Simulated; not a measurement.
# linear Bi chain under tension and compression, part 2 of 2

Does stretching change the magnetism or the channel count of the linear Bi chain?

DFT PBE, plane waves, PAW; relaxation of a chain's period (the session's first sound run).

So far, conductance of the lead as this run defines it (G₀): step 3 (At a set period, period over the relaxed period 0.88 …) 3.00.

## (4) At a set period, period over the relaxed period 0.92, k-mesh 1×1×31

Level of this step: DFT PBE, plane waves, PAW; channels and complex bands of a perfect chain.

The period is set to 0.92 times the relaxed one: shorter bonds widen the bands.

The cell differs from the one that the last finished run ended in (c 2.512 → 2.627 Å).

The input, input.yaml:

```yaml
crystal:
  lattice:
    - [7.5, 0.0, 0.0]
    - [0.0, 7.5, 0.0]
    - [0.0, 0.0, 2.626668043]
  atoms:
    - { symbol: Bi, position: [0.5, 0.5, 0.0], spin: 0.5 }
magnetization:
  spin_polarized: true
kpoints:
  mp_grid: { grid: [1, 1, 31] }
scf:
  occupations: { method: fermi_dirac, width: 0.05 }
hamiltonian:
  xc: pbe
output:
  transmission:
    e_range: [-2, 2]
    de: 0.035
    kmesh: [1, 1]
    reduced_basis: true
    leads: [[0, 0]]
  stress: true
```

Command:

```sh
$ dft run input.yaml --threads 4 --pin off --max-ram 8192MiB --backend cpu --events-out ev --progress --plain --runs-dir out
```

Numbers of over 12 decimals in the logs are rounded to 6 here.

The program printed:

```text
[...]
Crystal: 1 atoms, lattice volume = 147.750 Å³
Basis set: ecut = 420 eV, 2913 PW (Γ)
Bands: 12, of which v1, the nominal top of the filled ones, is band 8 counted from 1 (7 counted from 0)
Symmetry: 16 space group operations
[...]
k-points: 16 of 31
[...]
Starting moments: Σ|m| = 0.5 μB on 1 of 1 site
[...]
--- Transmission ---
  basis      : 497 plane waves across, 4 finite elements along
  points     : 1, standing for a mesh of 1 x 1
[...]
crystal 0  : Bi1, at the sites [0, 0], period 2.6267 Å: whole cells are its period
[...]
filled         : 24.9 meV over the level at which it is neutral
    channels       : 3.000000e0 up, 3.000000e0 down
[...]
[key lines of the parts left out:]
SCF converged after 13 iterations
Magnetization: -0.0000 μB (7.5000 up, 7.5000 down)
Free energy (F): -12395.101923 eV
Fermi energy:    -1.002635 eV
P = ⅓ Tr σ = 2.5686 GPa (25.686 kbar)
```

The job ended after 19 s (4 threads of Arm Neoverse V2, shared host; peak memory 0.49 GiB).

At the computed energy nearest the Fermi level there are 3 spin-up and 3 spin-down channels, and the thermal average gives 3.00 G₀.

## (5) The chain at a fixed length, period over the relaxed period 0.96, k-mesh 1×1×30

The period is set to 0.96 times the relaxed one: shorter bonds widen the bands.

The cell differs from the one that the last finished run ended in (c 2.627 → 2.741 Å).

input.yaml, as its differences from that of step 4:

```diff
@@ -4,3 +4,3 @@
     - [0.0, 7.5, 0.0]
-    - [0.0, 0.0, 2.626668043]
+    - [0.0, 0.0, 2.7408710014]
   atoms:
@@ -10,3 +10,3 @@
 kpoints:
-  mp_grid: { grid: [1, 1, 31] }
+  mp_grid: { grid: [1, 1, 30] }
 scf:
```

The program printed:

```text
[...]
Crystal: 1 atoms, lattice volume = 154.174 Å³
Basis set: ecut = 420 eV, 3073 PW (Γ)
Bands: 12, of which v1, the nominal top of the filled ones, is band 8 counted from 1 (7 counted from 0)
Symmetry: 16 space group operations
[...]
k-points: 16 of 30
[...]
Starting moments: Σ|m| = 0.5 μB on 1 of 1 site
[...]
--- Transmission ---
  basis      : 497 plane waves across, 4 finite elements along
  points     : 1, standing for a mesh of 1 x 1
[...]
crystal 0  : Bi1, at the sites [0, 0], period 2.7409 Å: whole cells are its period
[...]
filled         : 10.5 meV under the level at which it is neutral
    channels       : 3.000000e0 up, 3.000000e0 down
[...]
[key lines of the parts left out:]
SCF converged after 12 iterations
Magnetization: 0.0000 μB (7.5000 up, 7.5000 down)
Free energy (F): -12395.322952 eV
Fermi energy:    -1.229387 eV
P = ⅓ Tr σ = 1.2882 GPa (12.882 kbar)
```

Elapsed: 17 s, on 4 threads; peak memory 0.47 GiB.

At the computed energy nearest the Fermi level there are 3 spin-up and 3 spin-down channels, and the thermal average gives 3.00 G₀.

## (6) The chain at a fixed length, period over the relaxed period 1, k-mesh 1×1×29

The period is set to 1.0 times the relaxed one, as the point of reference.

input.yaml, as its differences from that of step 5:

```diff
@@ -4,3 +4,3 @@
     - [0.0, 7.5, 0.0]
-    - [0.0, 0.0, 2.7408710014]
+    - [0.0, 0.0, 2.8550739598]
   atoms:
@@ -10,3 +10,3 @@
 kpoints:
-  mp_grid: { grid: [1, 1, 30] }
+  mp_grid: { grid: [1, 1, 29] }
 scf:
```

The program printed:

```text
[...]
Crystal: 1 atoms, lattice volume = 160.598 Å³
Basis set: ecut = 420 eV, 3145 PW (Γ)
Bands: 12, of which v1, the nominal top of the filled ones, is band 8 counted from 1 (7 counted from 0)
Symmetry: 16 space group operations
[...]
k-points: 15 of 29
[...]
Starting moments: Σ|m| = 0.5 μB on 1 of 1 site
[...]
--- Transmission ---
  basis      : 497 plane waves across, 4 finite elements along
  points     : 1, standing for a mesh of 1 x 1
[...]
crystal 0  : Bi1, at the sites [0, 0], period 2.8551 Å: whole cells are its period
[...]
filled         : 27.0 meV under the level at which it is neutral
    channels       : 3.000000e0 up, 3.000000e0 down
[...]
[key lines of the parts left out:]
SCF converged after 14 iterations
Magnetization: -0.0000 μB (7.5000 up, 7.5000 down)
Free energy (F): -12395.375206 eV
Fermi energy:    -1.425036 eV
P = ⅓ Tr σ = 0.3593 GPa (3.593 kbar)
```

Elapsed: 17 s, on 4 threads; peak memory 0.41 GiB.

Open channels of the lead against energy, zero at the Fermi level:

| energy (eV) | spin up | spin down |
| --- | --- | --- |
| -2.000 | 1 | 1 |
| -1.790 | 1 | 1 |
| -1.615 | 1 | 1 |
| -1.405 | 3 | 3 |
| -1.195 | 3 | 3 |
| -0.985 | 3 | 3 |
| -0.810 | 3 | 3 |
| -0.600 | 3 | 3 |
| -0.390 | 3 | 3 |
| -0.215 | 3 | 3 |
| -0.005 | 3 | 3 |
| 0.205 | 3 | 3 |
| 0.415 | 3 | 3 |
| 0.590 | 3 | 3 |
| 0.800 | 3 | 3 |
| 1.010 | 3 | 3 |
| 1.185 | 3 | 3 |
| 1.395 | 3 | 3 |
| 1.605 | 3 | 3 |
| 1.815 | 3 | 3 |

At the computed energy nearest the Fermi level there are 3 spin-up and 3 spin-down channels, and the thermal average gives 3.00 G₀.

## (7) The chain at a fixed length, period over the relaxed period 1.04, k-mesh 1×1×27

The period is set to 1.04 times the relaxed one: longer bonds narrow the bands.

The cell differs from the one that the last finished run ended in (c 2.855 → 2.969 Å).

input.yaml, as its differences from that of step 6:

```diff
@@ -4,3 +4,3 @@
     - [0.0, 7.5, 0.0]
-    - [0.0, 0.0, 2.8550739598]
+    - [0.0, 0.0, 2.9692769182]
   atoms:
@@ -10,3 +10,3 @@
 kpoints:
-  mp_grid: { grid: [1, 1, 29] }
+  mp_grid: { grid: [1, 1, 27] }
 scf:
```

The program printed:

```text
[...]
Crystal: 1 atoms, lattice volume = 167.022 Å³
Basis set: ecut = 420 eV, 3265 PW (Γ)
Bands: 12, of which v1, the nominal top of the filled ones, is band 8 counted from 1 (7 counted from 0)
Symmetry: 16 space group operations
[...]
k-points: 14 of 27
[...]
Starting moments: Σ|m| = 0.5 μB on 1 of 1 site
[...]
--- Transmission ---
  basis      : 497 plane waves across, 4 finite elements along
  points     : 1, standing for a mesh of 1 x 1
[...]
crystal 0  : Bi1, at the sites [0, 0], period 2.9693 Å: whole cells are its period
[...]
filled         : 1.9 meV under the level at which it is neutral
    channels       : 3.000000e0 up, 3.000000e0 down
[...]
[key lines of the parts left out:]
SCF converged after 14 iterations
Magnetization: -0.0000 μB (7.5000 up, 7.5000 down)
Free energy (F): -12395.348621 eV
Fermi energy:    -1.578515 eV
P = ⅓ Tr σ = -0.3878 GPa (-3.878 kbar)
```

Elapsed: 17 s, on 4 threads; peak memory 0.42 GiB.

At the computed energy nearest the Fermi level there are 3 spin-up and 3 spin-down channels, and the thermal average gives 3.00 G₀. The change of length costs 0.025 eV a cell and leaves no moment.

## (8) The chain at a fixed length, period over the relaxed period 1.08, k-mesh 1×1×26

The period is set to 1.08 times the relaxed one: longer bonds narrow the bands.

The cell differs from the one that the last finished run ended in (c 2.969 → 3.083 Å).

input.yaml, as its differences from that of step 7:

```diff
@@ -4,3 +4,3 @@
     - [0.0, 7.5, 0.0]
-    - [0.0, 0.0, 2.9692769182]
+    - [0.0, 0.0, 3.0834798765]
   atoms:
@@ -10,3 +10,3 @@
 kpoints:
-  mp_grid: { grid: [1, 1, 27] }
+  mp_grid: { grid: [1, 1, 26] }
 scf:
```

The program printed:

```text
[...]
Crystal: 1 atoms, lattice volume = 173.446 Å³
Basis set: ecut = 420 eV, 3395 PW (Γ)
Bands: 12, of which v1, the nominal top of the filled ones, is band 8 counted from 1 (7 counted from 0)
Symmetry: 16 space group operations
[...]
k-points: 14 of 26
[...]
Starting moments: Σ|m| = 0.5 μB on 1 of 1 site
[...]
--- Transmission ---
  basis      : 497 plane waves across, 4 finite elements along
  points     : 1, standing for a mesh of 1 x 1
[...]
crystal 0  : Bi1, at the sites [0, 0], period 3.0835 Å: whole cells are its period
[...]
filled         : 0.6 meV under the level at which it is neutral
    channels       : 3.000000e0 up, 3.000000e0 down
[...]
[key lines of the parts left out:]
SCF converged after 14 iterations
Magnetization: -0.0000 μB (7.5000 up, 7.5000 down)
Free energy (F): -12395.267831 eV
Fermi energy:    -1.699861 eV
P = ⅓ Tr σ = -0.7797 GPa (-7.797 kbar)
```

Elapsed: 19 s, on 4 threads; peak memory 0.39 GiB.

At the computed energy nearest the Fermi level there are 3 spin-up and 3 spin-down channels, and the thermal average gives 3.00 G₀. The change of length costs 0.106 eV a cell and leaves no moment.

## (9) The chain at a fixed length, period over the relaxed period 1.13, k-mesh 1×1×25

The period is set to 1.13 times the relaxed one: longer bonds narrow the bands.

The cell differs from the one that the last finished run ended in (c 3.083 → 3.226 Å).

input.yaml, as its differences from that of step 8:

```diff
@@ -4,3 +4,3 @@
     - [0.0, 7.5, 0.0]
-    - [0.0, 0.0, 3.0834798765]
+    - [0.0, 0.0, 3.2262335745]
   atoms:
@@ -10,3 +10,3 @@
 kpoints:
-  mp_grid: { grid: [1, 1, 26] }
+  mp_grid: { grid: [1, 1, 25] }
 scf:
```

The program printed:

```text
[...]
Crystal: 1 atoms, lattice volume = 181.476 Å³
Basis set: ecut = 420 eV, 3563 PW (Γ)
Bands: 12, of which v1, the nominal top of the filled ones, is band 8 counted from 1 (7 counted from 0)
Symmetry: 16 space group operations
[...]
k-points: 13 of 25
[...]
Starting moments: Σ|m| = 0.5 μB on 1 of 1 site
[...]
--- Transmission ---
  basis      : 497 plane waves across, 4 finite elements along
  points     : 1, standing for a mesh of 1 x 1
[...]
crystal 0  : Bi1, at the sites [0, 0], period 3.2262 Å: whole cells are its period
[...]
filled         : 1.7 meV over the level at which it is neutral
    channels       : 3.000000e0 up, 3.000000e0 down
[...]
[key lines of the parts left out:]
SCF converged after 14 iterations
Magnetization: -0.0000 μB (7.5000 up, 7.5000 down)
Free energy (F): -12395.090140 eV
Fermi energy:    -1.835572 eV
P = ⅓ Tr σ = -1.0556 GPa (-10.556 kbar)
```

Run time: 19 s. Hardware: 4 threads; peak memory 0.42 GiB; 65 s of CPU time.

At the computed energy nearest the Fermi level there are 3 spin-up and 3 spin-down channels, and the thermal average gives 3.00 G₀. The change of length costs 0.285 eV a cell and leaves no moment.

## (10) The chain at a fixed length, period over the relaxed period 1.2, k-mesh 1×1×24

The period is set to 1.2 times the relaxed one: longer bonds narrow the bands.

The cell differs from the one that the last finished run ended in (c 3.226 → 3.426 Å).

input.yaml, as its differences from that of step 9:

```diff
@@ -4,3 +4,3 @@
     - [0.0, 7.5, 0.0]
-    - [0.0, 0.0, 3.2262335745]
+    - [0.0, 0.0, 3.4260887517]
   atoms:
@@ -10,3 +10,3 @@
 kpoints:
-  mp_grid: { grid: [1, 1, 25] }
+  mp_grid: { grid: [1, 1, 24] }
 scf:
```

The program printed:

```text
[...]
Crystal: 1 atoms, lattice volume = 192.717 Å³
Basis set: ecut = 420 eV, 3787 PW (Γ)
Bands: 12, of which v1, the nominal top of the filled ones, is band 8 counted from 1 (7 counted from 0)
Symmetry: 16 space group operations
[...]
k-points: 13 of 24
[...]
Starting moments: Σ|m| = 0.5 μB on 1 of 1 site
[...]
--- Transmission ---
  basis      : 497 plane waves across, 5 finite elements along
  points     : 1, standing for a mesh of 1 x 1
[...]
crystal 0  : Bi1, at the sites [0, 0], period 3.4261 Å: whole cells are its period
[...]
filled         : 4.3 meV over the level at which it is neutral
    channels       : 3.000000e0 up, 3.000000e0 down
[...]
[key lines of the parts left out:]
SCF converged after 13 iterations
Magnetization: -0.0000 μB (7.5000 up, 7.5000 down)
Free energy (F): -12394.816986 eV
Fermi energy:    -2.013708 eV
P = ⅓ Tr σ = -1.2595 GPa (-12.595 kbar)
```

It took 16 s on 4 threads; peak memory 0.42 GiB.

At the computed energy nearest the Fermi level there are 3 spin-up and 3 spin-down channels, and the thermal average gives 3.00 G₀. The change of length costs 0.558 eV a cell and leaves no moment.

## (11) At a set period, period over the relaxed period 1.3, k-mesh 1×1×22

The period is set to 1.3 times the relaxed one: longer bonds narrow the bands.

The cell differs from the one that the last finished run ended in (c 3.426 → 3.712 Å).

input.yaml, as its differences from that of step 10:

```diff
@@ -4,3 +4,3 @@
     - [0.0, 7.5, 0.0]
-    - [0.0, 0.0, 3.4260887517]
+    - [0.0, 0.0, 3.7115961477]
   atoms:
@@ -10,3 +10,3 @@
 kpoints:
-  mp_grid: { grid: [1, 1, 24] }
+  mp_grid: { grid: [1, 1, 22] }
 scf:
```

The program printed:

```text
[...]
Crystal: 1 atoms, lattice volume = 208.777 Å³
Basis set: ecut = 420 eV, 4093 PW (Γ)
Bands: 12, of which v1, the nominal top of the filled ones, is band 8 counted from 1 (7 counted from 0)
Symmetry: 16 space group operations
[...]
k-points: 12 of 22
[...]
Starting moments: Σ|m| = 0.5 μB on 1 of 1 site
[...]
--- Transmission ---
  basis      : 497 plane waves across, 5 finite elements along
  points     : 1, standing for a mesh of 1 x 1
[...]
crystal 0  : Bi1, at the sites [0, 0], period 3.7116 Å: whole cells are its period
[...]
filled         : 8.9 meV under the level at which it is neutral
    channels       : 3.000000e0 up, 3.000000e0 down
[...]
[key lines of the parts left out:]
SCF converged after 16 iterations
Magnetization: 0.0000 μB (7.5000 up, 7.5000 down)
Free energy (F): -12394.397540 eV
Fermi energy:    -2.212666 eV
P = ⅓ Tr σ = -1.1951 GPa (-11.951 kbar)
```

Elapsed: 14 s, on 4 threads; peak memory 0.41 GiB.

At the computed energy nearest the Fermi level there are 3 spin-up and 3 spin-down channels, and the thermal average gives 3.00 G₀. The change of length costs 0.981 eV a cell and leaves no moment.

## (12) Side by side

Times are for 4 threads of Arm Neoverse V2, shared host. Results by setting:

| no. | period over the relaxed period | conductance of the lead as this run defines it (G₀) | energy at zero smearing less the lowest (eV) | time | memory (GiB) |
| --- | --- | --- | --- | --- | --- |
| 1 | 0.88 | 3.000 | 0.6992 | 20 s | 0.47 |
| 2 | 0.92 | 3.000 | 0.2707 | 19 s | 0.49 |
| 3 | 0.96 | 3.000 | 0.04659 | 17 s | 0.47 |
| 4 | 1 | 3.000 | 0 | 17 s | 0.41 |
| 5 | 1.04 | 3.000 | 0.02474 | 17 s | 0.42 |
| 6 | 1.08 | 3.000 | 0.1060 | 19 s | 0.39 |
| 7 | 1.13 | 3.000 | 0.2853 | 19 s | 0.42 |
| 8 | 1.2 | 3.000 | 0.5580 | 16 s | 0.42 |
| 9 | 1.3 | 3.000 | 0.9807 | 14 s | 0.41 |

## (13) The same system on other settings

This step: DFT PBE, plane waves, PAW; channels and complex bands of a perfect chain; changed: kpoints.KSPACING = 60, scf.max_iter = 100.

The input of the run at the relaxed period is made doubtful on purpose.

input.yaml, the sections that differ from step 11:

```yaml
crystal:
  lattice:
    - [7.5, 0.0, 0.0]
    - [0.0, 7.5, 0.0]
    - [0.0, 0.0, 2.8550739598]
  atoms:
    - { symbol: Bi, position: [0.5, 0.5, 0.0], spin: 0.5 }
kpoints:
  mp_grid: { grid: [1, 1, 29] }
  KSPACING: 60
scf:
  occupations: { method: fermi_dirac, width: 0.05 }
  max_iter: 100
# magnetization, hamiltonian, output: as in step 11
```

The program printed:

```text
Error: YAML parse error: error: line 12 column 3: unknown field `KSPACING`, expected one of mp_grid, list, band_path, initial_grid, further_shifts
  --> <input>:12:3
   |
10 | kpoints:
11 |   mp_grid: { grid: [1, 1, 29] }
12 |   KSPACING: 60
   |   ^ unknown field `KSPACING`, expected one of mp_grid, list, band_path, initial_grid, further_shifts
13 | scf:
14 |   occupations: { method: fermi_dirac, width: 0.05 }
   |
```

Run time: 0.01 s. Hardware: 4 threads; peak memory 0.06 GiB.

The input was rejected at the start.

The program's message: “Error: YAML parse error: error: line 12 column 3: unknown field `KSPACING`, expected one of mp_grid, list, band_path, initial_grid, further_shifts”

The change that led to it: kpoints.KSPACING = 60.

## (14) What came out

```json
{"relaxed cell length": "2.855 Å", "conductance at period × 0.88": "3.00 G₀", "conductance at period × 1.0": "3.00 G₀", "conductance at period × 1.13": "3.00 G₀", "conductance at period × 1.3": "3.00 G₀", "absolute moment at period × 0.88": "0 μB", "absolute moment at period × 1.0": "0 μB", "absolute moment at period × 1.3": "0 μB"}
```

**Reading.** No moment survives at any length. Transport is coherent and elastic here: the atoms are frozen, so scattering by vibrations plays no part. Spin-orbit coupling is left out, which matters for the bands of heavy atoms. The lead's cell of one atom keeps the chain straight and evenly spaced; a zigzag or dimerised form may lie lower.

[Logs are printed without paths, hosts, clocks, repeated set-up lines and the standing remarks that a program may print on its own settings, such as how far it seeks lower states.]

[Hosts, paths, dates, database ids (printed as entryN), source tags and the programs' standing remarks are cut or masked in the printed files.]
